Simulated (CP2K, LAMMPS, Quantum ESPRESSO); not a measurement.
# Annealed Voronoi polycrystal of Al with 10 % Si on Al sites (2 grains at the start) (199 atoms) in CP2K, part 2 of 3

Wanted: CP2K inputs and outputs for annealed Voronoi polycrystal of Al with 10 % Si on Al sites (2 grains at the start) (199 atoms), checked against a plane-wave reference.

Program: CP2K 2026.2; the method stands at each step. Banners, paths, timers and routine set-up lines are dropped from the logs unmarked, and long logs keep their key lines alone; longer cuts are marked.

So far. Step 3 (PBE, DZVP-MOLOPT-SR, 350/20 Ry, diagonalisation): Against the first run (2.3 %), the force difference from the reference is 2.4 %: the change moves forces by 2.9 meV/Å r.m.s., so most of the difference comes from elsewhere.

## (4) PBE, DZVP-MOLOPT-SR, 489/50 Ry, diagonalisation

Method: Kohn-Sham DFT, PBE, GTH-PBE pseudopotentials, Gaussian and plane waves, DZVP-MOLOPT-SR-GTH, diagonalisation.

input.inp

```
&GLOBAL
  PROJECT cell
  RUN_TYPE ENERGY_FORCE
  PRINT_LEVEL LOW
&END GLOBAL
&FORCE_EVAL
  METHOD QS
  STRESS_TENSOR ANALYTICAL
  &DFT
    BASIS_SET_FILE_NAME BASIS_MOLOPT
    POTENTIAL_FILE_NAME GTH_POTENTIALS
    &MGRID
      CUTOFF 489
      REL_CUTOFF 50
    &END MGRID
    &QS
      EPS_DEFAULT 1.0E-12
    &END QS
    &SCF
      SCF_GUESS ATOMIC
      EPS_SCF 5.0E-06
      MAX_SCF 200
      ADDED_MOS 80
      &DIAGONALIZATION
        ALGORITHM STANDARD
      &END DIAGONALIZATION
      &SMEAR ON
        METHOD FERMI_DIRAC
        ELECTRONIC_TEMPERATURE [K] 580
      &END SMEAR
      &MIXING
        METHOD BROYDEN_MIXING
        ALPHA 0.15
        NBROYDEN 12
      &END MIXING
      &PRINT
        &RESTART OFF
        &END RESTART
      &END PRINT
    &END SCF
    &XC
      &XC_FUNCTIONAL PBE
      &END XC_FUNCTIONAL
    &END XC
    &PRINT
      &MULLIKEN ON
      &END MULLIKEN
      &HIRSHFELD ON
        SHAPE_FUNCTION DENSITY
      &END HIRSHFELD
      &MO ON
        EIGENVALUES T
        OCCUPATION_NUMBERS T
        MO_INDEX_RANGE 298 321
        &EACH
          QS_SCF 0
        &END EACH
        ADD_LAST NUMERIC
      &END MO
    &END PRINT
  &END DFT
  &SUBSYS
    &CELL
      A 15.86053 0.00000 0.00000
      B 0.00000 14.82726 0.00000
      C 0.00000 0.00000 14.48013
    &END CELL
    &COORD
[... 199 atom lines left out: the same atoms as in the first run ...]
    &END COORD
    &KIND Al
      BASIS_SET DZVP-MOLOPT-SR-GTH-q3
      POTENTIAL GTH-PBE-q3
    &END KIND
    &KIND Si
      BASIS_SET DZVP-MOLOPT-SR-GTH-q4
      POTENTIAL GTH-PBE-q4
    &END KIND
  &END SUBSYS
  &PRINT
    &FORCES ON
    &END FORCES
    &STRESS_TENSOR ON
    &END STRESS_TENSOR
  &END PRINT
&END FORCE_EVAL
```

Started as:

```sh
> OMP_NUM_THREADS=1 mpirun -np 4 cp2k.psmp -i input.inp > output.txt
```

Numbers of over 12 decimals in the logs are rounded to 6 here.

The program printed:

```text
CP2K| version string:                                       CP2K version 2026.2
 CP2K| Input file name                                                 input.inp
 GLOBAL| Basis set file name                                        BASIS_MOLOPT
 GLOBAL| Potential file name                                      GTH_POTENTIALS
 GLOBAL| Run type                                                   ENERGY_FORCE
 GLOBAL| Total number of message passing processes                             4
 GLOBAL| Number of threads for this process                                    1
 TOTAL NUMBERS AND MAXIMUM NUMBERS
  Total number of            - Atomic kinds:                                   2
                             - Atoms:                                        199
[... lines left out ...]
                        Smear method:                                FERMI_DIRAC
[... lines left out ...]
 Number of electrons:                                                        617
[... lines left out ...]
  Step     Update method    Convergence         Total energy    Change
[... lines left out ...]
  *** SCF run converged in    17 steps ***
[... lines left out ...]
  Fermi energy:                                                 0.246025
  Total energy:                                              -447.201249
  Total energy (extrapolated to T->0):                       -447.186572
[... lines left out ...]
 MO| E(Fermi):            0.246025 a.u.          6.694679 eV
[... lines left out ...]
 !-----------------------------------------------------------------------------!
 !-----------------------------------------------------------------------------!
                           Hirshfeld Charges
  #Atom  Element  Kind  Ref Charge     Population                    Net charge
      1       Al     1       3.000          2.940                         0.060
      2       Al     1       3.000          2.996                         0.004
      3       Al     1       3.000          3.011                        -0.011
[...]
198       Al     1       3.000          2.973                         0.027
    199       Al     1       3.000          2.983                         0.017
  Total Charge                                                           -0.000
 !-----------------------------------------------------------------------------!
 ENERGY| Total FORCE_EVAL ( QS ) energy [hartree]           -447.201367
 FORCES| Atomic forces [hartree/bohr]
 FORCES|   Atom     x               y               z               |f|
 FORCES|      1 -9.86144935E-03  1.62083955E-02 -8.33163170E-04   1.89909039E-02
 FORCES|      2 -2.20257449E-02 -2.06760451E-02  2.19552748E-02   3.73452322E-02
 FORCES|      3  8.31755000E-04 -3.05567778E-02  8.18074500E-03   3.16438474E-02
[...]
FORCES|    198 -4.84867440E-03 -1.35759012E-02  7.45674762E-03   1.62301517E-02
 FORCES|    199 -7.31882771E-03 -2.18250842E-03 -6.05481960E-03   9.74625171E-03
 FORCES| Sum     3.65397166E-08  1.50714982E-07 -7.14100485E-08
 FORCES| Total atomic force                                       1.70732398E-07
 STRESS| Analytical stress tensor [bar]
 STRESS|                        x                   y                   z
 STRESS|      x        8.69803327558E+04   3.09738598070E+03  -5.08035495613E+03
 STRESS|      y        3.09738598070E+03   7.44857175271E+04  -1.13535282514E+04
 STRESS|      z       -5.08035495613E+03  -1.13535282514E+04   4.89043808456E+04
 STRESS| 1/3 Trace                                             7.01234770429E+04
```

Numbers from this run, and their distance from the reference:

| Quantity | Value |
| --- | --- |
| r.m.s. force component | 0.6411 eV/Å |
| r.m.s. difference of force components | 15.24 meV/Å |
| longest difference of force vectors | 57.22 meV/Å |
| force difference over r.m.s. force | 2.344 % |
| slope of forces against the reference's | 0.9859 |
| correlation of force components | 0.9998 |
| pressure | 7.012 GPa |
| pressure difference | -0.4917 GPa |
| energy less the same-level run's | 0 meV/atom |
| r.m.s. force difference from the same-level run | 0.001 meV/Å |

Against the first run (2.3 %), the force difference from the reference is 2.3 %: the change moves forces by under 0.01 meV/Å r.m.s., so most of the difference comes from elsewhere.

## (5) PBE, SZV-MOLOPT-SR, 350/50 Ry, diagonalisation

Method: Kohn-Sham DFT, PBE, GTH-PBE pseudopotentials, Gaussian and plane waves, SZV-MOLOPT-SR-GTH, diagonalisation.

input.inp: that of step 4 with these lines changed.

```diff
@@ -12,3 +12,3 @@
     &MGRID
-      CUTOFF 489
+      CUTOFF 350
       REL_CUTOFF 50
@@ -67,7 +67,8 @@
     &END CELL
-    &COORD
-[... 199 atom lines left out: the same atoms as in the first run ...]
-    &END COORD
+    &TOPOLOGY
+      COORD_FILE_NAME structure.xyz
+      COORD_FILE_FORMAT XYZ
+    &END TOPOLOGY
     &KIND Al
-      BASIS_SET DZVP-MOLOPT-SR-GTH-q3
+      BASIS_SET SZV-MOLOPT-SR-GTH-q3
       POTENTIAL GTH-PBE-q3
@@ -75,3 +76,3 @@
     &KIND Si
-      BASIS_SET DZVP-MOLOPT-SR-GTH-q4
+      BASIS_SET SZV-MOLOPT-SR-GTH-q4
       POTENTIAL GTH-PBE-q4
```

structure.xyz

```xyz
199

[... 199 atom lines left out: the same atoms as in the first run ...]
```

Started as:

```sh
> OMP_NUM_THREADS=2 cp2k.psmp -i input.inp > output.txt
```

The program printed:

```text
CP2K| version string:                                       CP2K version 2026.2
 CP2K| Input file name                                                 input.inp
 GLOBAL| Basis set file name                                        BASIS_MOLOPT
 GLOBAL| Potential file name                                      GTH_POTENTIALS
 GLOBAL| Run type                                                   ENERGY_FORCE
 GLOBAL| Total number of message passing processes                             1
 GLOBAL| Number of threads for this process                                    2
[... lines left out ...]
                        Smear method:                                FERMI_DIRAC
[... lines left out ...]
 Number of electrons:                                                        617
[... lines left out ...]
  Step     Update method    Convergence         Total energy    Change
[... lines left out ...]
  *** SCF run converged in    17 steps ***
[... lines left out ...]
  Fermi energy:                                                 0.286035
  Total energy:                                              -438.876531
  Total energy (extrapolated to T->0):                       -438.865588
[... lines left out ...]
 MO| E(Fermi):            0.286035 a.u.          7.783420 eV
[... lines left out ...]
    199       Al     1       3.000          2.974                         0.026
  Total Charge                                                           -0.000
 !-----------------------------------------------------------------------------!
 ENERGY| Total FORCE_EVAL ( QS ) energy [hartree]           -438.876625
 FORCES| Atomic forces [hartree/bohr]
 FORCES|   Atom     x               y               z               |f|
 FORCES|      1 -1.29829388E-02  2.07630423E-02 -3.60066382E-04   2.44906160E-02
 FORCES|      2 -1.28529130E-02 -2.46799060E-02  3.10227712E-02   4.16738223E-02
 FORCES|      3  1.91501814E-02 -4.17900494E-02  3.82882203E-03   4.61280561E-02
[...]
FORCES|    198 -8.66090921E-03 -2.22990953E-02  1.09657307E-02   2.63155515E-02
 FORCES|    199 -8.84944214E-03 -3.26987945E-04  1.68117749E-03   9.01365104E-03
 FORCES| Sum    -1.24429453E-05 -3.40856732E-05  9.34698667E-07
 FORCES| Total atomic force                                       3.62978465E-05
 STRESS| Analytical stress tensor [bar]
 STRESS|                        x                   y                   z
 STRESS|      x        1.92285841746E+05  -1.69511482664E+03  -1.79050558377E+03
 STRESS|      y       -1.69511482664E+03   1.65620071480E+05  -4.82085001123E+03
 STRESS|      z       -1.79050558377E+03  -4.82085001123E+03   1.47176181289E+05
 STRESS| 1/3 Trace                                             1.68360698171E+05
```

Against the reference:

```
r.m.s. force component                  : 0.8002 eV/Å
r.m.s. difference of force components   : 326 meV/Å
longest difference of force vectors     : 1373 meV/Å
force difference over r.m.s. force      : 50.15 %
slope of forces against the reference's : 1.132
correlation of force components         : 0.9195
pressure                                : 16.84 GPa
pressure difference                     : 9.332 GPa
```

This is a coarse setting, run to see what it loses.

Against the first run (2.3 %), the force difference from the reference is 50 %, with 796 basis functions against 2587: the smaller basis costs accuracy.

## (6) PBE, TZVP-MOLOPT (SR for Al), 350/50 Ry, diagonalisation

Method: Kohn-Sham DFT, PBE, GTH-PBE pseudopotentials, Gaussian and plane waves, TZVP-MOLOPT-GTH, diagonalisation.

input.inp: that of step 5 with these lines changed.

```diff
@@ -10,2 +10,3 @@
     BASIS_SET_FILE_NAME BASIS_MOLOPT
+    BASIS_SET_FILE_NAME BASIS_MOLOPT_UCL
     POTENTIAL_FILE_NAME GTH_POTENTIALS
@@ -67,8 +68,7 @@
     &END CELL
-    &TOPOLOGY
-      COORD_FILE_NAME structure.xyz
-      COORD_FILE_FORMAT XYZ
-    &END TOPOLOGY
+    &COORD
+[... 199 atom lines left out: the same atoms as in the first run ...]
+    &END COORD
     &KIND Al
-      BASIS_SET SZV-MOLOPT-SR-GTH-q3
+      BASIS_SET TZVP-MOLOPT-SR-GTH-q3
       POTENTIAL GTH-PBE-q3
@@ -76,3 +76,3 @@
     &KIND Si
-      BASIS_SET SZV-MOLOPT-SR-GTH-q4
+      BASIS_SET TZVP-MOLOPT-GTH-q4
       POTENTIAL GTH-PBE-q4
```

Started as:

```sh
> OMP_NUM_THREADS=1 mpirun -np 4 cp2k.psmp -i input.inp > output.txt
```

The program printed:

```text
CP2K| version string:                                       CP2K version 2026.2
 CP2K| Input file name                                                 input.inp
 GLOBAL| Basis set file name                                        BASIS_MOLOPT
 GLOBAL| Potential file name                                      GTH_POTENTIALS
 GLOBAL| Run type                                                   ENERGY_FORCE
 GLOBAL| Total number of message passing processes                             4
 GLOBAL| Number of threads for this process                                    1
[... lines left out ...]
                        Smear method:                                FERMI_DIRAC
[... lines left out ...]
 Number of electrons:                                                        617
[... lines left out ...]
  Step     Update method    Convergence         Total energy    Change
[... lines left out ...]
  *** SCF run converged in    17 steps ***
[... lines left out ...]
  Fermi energy:                                                 0.245594
  Total energy:                                              -447.319363
  Total energy (extrapolated to T->0):                       -447.304659
[... lines left out ...]
 MO| E(Fermi):            0.245594 a.u.          6.682954 eV
[... lines left out ...]
    199       Al     1       3.000          2.983                         0.017
  Total Charge                                                           -0.000
 !-----------------------------------------------------------------------------!
 ENERGY| Total FORCE_EVAL ( QS ) energy [hartree]           -447.319496
 FORCES| Atomic forces [hartree/bohr]
 FORCES|   Atom     x               y               z               |f|
 FORCES|      1 -9.35326652E-03  1.73610636E-02 -1.05672646E-03   1.97485897E-02
 FORCES|      2 -2.17919853E-02 -2.11573839E-02  2.21180299E-02   3.75730324E-02
 FORCES|      3  1.46497097E-03 -3.11029292E-02  8.66409725E-03   3.23203485E-02
[...]
FORCES|    198 -4.97000353E-03 -1.44466711E-02  7.56767940E-03   1.70492525E-02
 FORCES|    199 -7.78409250E-03 -2.21451894E-03 -6.19461565E-03   1.01916364E-02
 FORCES| Sum     3.16897403E-07  1.43245039E-07  1.50095998E-07
 FORCES| Total atomic force                                       3.78776866E-07
 STRESS| Analytical stress tensor [bar]
 STRESS|                        x                   y                   z
 STRESS|      x        8.95799829063E+04   3.16121075014E+03  -4.82919169079E+03
 STRESS|      y        3.16121075014E+03   7.70289421042E+04  -1.12945102685E+04
 STRESS|      z       -4.82919169079E+03  -1.12945102685E+04   5.19567485371E+04
 STRESS| 1/3 Trace                                             7.28552245158E+04
```

Against the reference:

```yaml
r_m_s_force_component: 0.6417 eV/Å
r_m_s_difference_of_force_components: 15.71 meV/Å
longest_difference_of_force_vectors: 93.78 meV/Å
force_difference_over_r_m_s_force: 2.416 %
slope_of_forces_against_the_reference_s: 0.9868
correlation_of_force_components: 0.9998
pressure: 7.285 GPa
pressure_difference: -0.2185 GPa
```

Against the first run (2.3 %), the force difference from the reference is 2.4 %, with 3383 basis functions against 2587: size alone doesn't set the difference here.

## (7) PBE, DZVP-MOLOPT-SR, 244/50 Ry, diagonalisation

Method: Kohn-Sham DFT, PBE, GTH-PBE pseudopotentials, Gaussian and plane waves, DZVP-MOLOPT-SR-GTH, diagonalisation.

input.inp: that of step 6 with these lines changed.

```diff
@@ -10,6 +10,5 @@
     BASIS_SET_FILE_NAME BASIS_MOLOPT
-    BASIS_SET_FILE_NAME BASIS_MOLOPT_UCL
     POTENTIAL_FILE_NAME GTH_POTENTIALS
     &MGRID
-      CUTOFF 350
+      CUTOFF 244
       REL_CUTOFF 50
@@ -68,7 +67,8 @@
     &END CELL
-    &COORD
-[... 199 atom lines left out: the same atoms as in the first run ...]
-    &END COORD
+    &TOPOLOGY
+      COORD_FILE_NAME structure.xyz
+      COORD_FILE_FORMAT XYZ
+    &END TOPOLOGY
     &KIND Al
-      BASIS_SET TZVP-MOLOPT-SR-GTH-q3
+      BASIS_SET DZVP-MOLOPT-SR-GTH-q3
       POTENTIAL GTH-PBE-q3
@@ -76,3 +76,3 @@
     &KIND Si
-      BASIS_SET TZVP-MOLOPT-GTH-q4
+      BASIS_SET DZVP-MOLOPT-SR-GTH-q4
       POTENTIAL GTH-PBE-q4
```

structure.xyz is that of step 5.

The program printed:

```text
CP2K| version string:                                       CP2K version 2026.2
 CP2K| Input file name                                                 input.inp
 GLOBAL| Basis set file name                                        BASIS_MOLOPT
 GLOBAL| Potential file name                                      GTH_POTENTIALS
 GLOBAL| Run type                                                   ENERGY_FORCE
 GLOBAL| Total number of message passing processes                             4
 GLOBAL| Number of threads for this process                                    1
[... lines left out ...]
                        Smear method:                                FERMI_DIRAC
[... lines left out ...]
 Number of electrons:                                                        617
[... lines left out ...]
  Step     Update method    Convergence         Total energy    Change
[... lines left out ...]
  *** SCF run converged in    17 steps ***
[... lines left out ...]
  Fermi energy:                                                 0.246025
  Total energy:                                              -447.201250
  Total energy (extrapolated to T->0):                       -447.186573
[... lines left out ...]
 MO| E(Fermi):            0.246025 a.u.          6.694679 eV
[... lines left out ...]
    199       Al     1       3.000          2.983                         0.017
  Total Charge                                                           -0.000
 !-----------------------------------------------------------------------------!
 ENERGY| Total FORCE_EVAL ( QS ) energy [hartree]           -447.201368
 FORCES| Atomic forces [hartree/bohr]
 FORCES|   Atom     x               y               z               |f|
 FORCES|      1 -9.86149485E-03  1.62083419E-02 -8.33151772E-04   1.89908812E-02
 FORCES|      2 -2.20256973E-02 -2.06760659E-02  2.19552819E-02   3.73452199E-02
 FORCES|      3  8.31742510E-04 -3.05566567E-02  8.18074558E-03   3.16437302E-02
[...]
FORCES|    198 -4.84872702E-03 -1.35759131E-02  7.45676379E-03   1.62301847E-02
 FORCES|    199 -7.31880965E-03 -2.18248975E-03 -6.05481239E-03   9.74622949E-03
 FORCES| Sum    -1.38905981E-07 -6.48393163E-07  7.51666802E-07
 FORCES| Total atomic force                                       1.00235301E-06
 STRESS| Analytical stress tensor [bar]
 STRESS|                        x                   y                   z
 STRESS|      x        8.69804391476E+04   3.09738400265E+03  -5.08035581783E+03
 STRESS|      y        3.09738400265E+03   7.44859943741E+04  -1.13535306278E+04
 STRESS|      z       -5.08035581783E+03  -1.13535306278E+04   4.89044331924E+04
 STRESS| 1/3 Trace                                             7.01236222381E+04
```

Numbers from this run, and their distance from the reference:

```
r.m.s. force component                          : 0.6411 eV/Å
r.m.s. difference of force components           : 15.24 meV/Å
longest difference of force vectors             : 57.22 meV/Å
force difference over r.m.s. force              : 2.344 %
slope of forces against the reference's         : 0.9859
correlation of force components                 : 0.9998
pressure                                        : 7.012 GPa
pressure difference                             : -0.4916 GPa
energy less the same-level run's                : -0.0002 meV/atom
r.m.s. force difference from the same-level run : 0.003 meV/Å
```

Against the first run (2.3 %), the force difference from the reference is 2.3 %: the change moves forces by under 0.01 meV/Å r.m.s., so most of the difference comes from elsewhere.

(Part 2 of 3 ends here.)

[Also dropped from logs without a mark: logging warnings of Python, and SIESTA's first energy breakdown and zero terms.]

[Logs are printed without paths, hosts, clocks, repeated set-up lines and the standing remarks that a program may print on its own settings, such as how far it seeks lower states.]

[Hosts, paths, dates, database ids (printed as entryN), source tags and the programs' standing remarks are cut or masked in the printed files.]

[This study's Quantum ESPRESSO runs used version 7.5.]
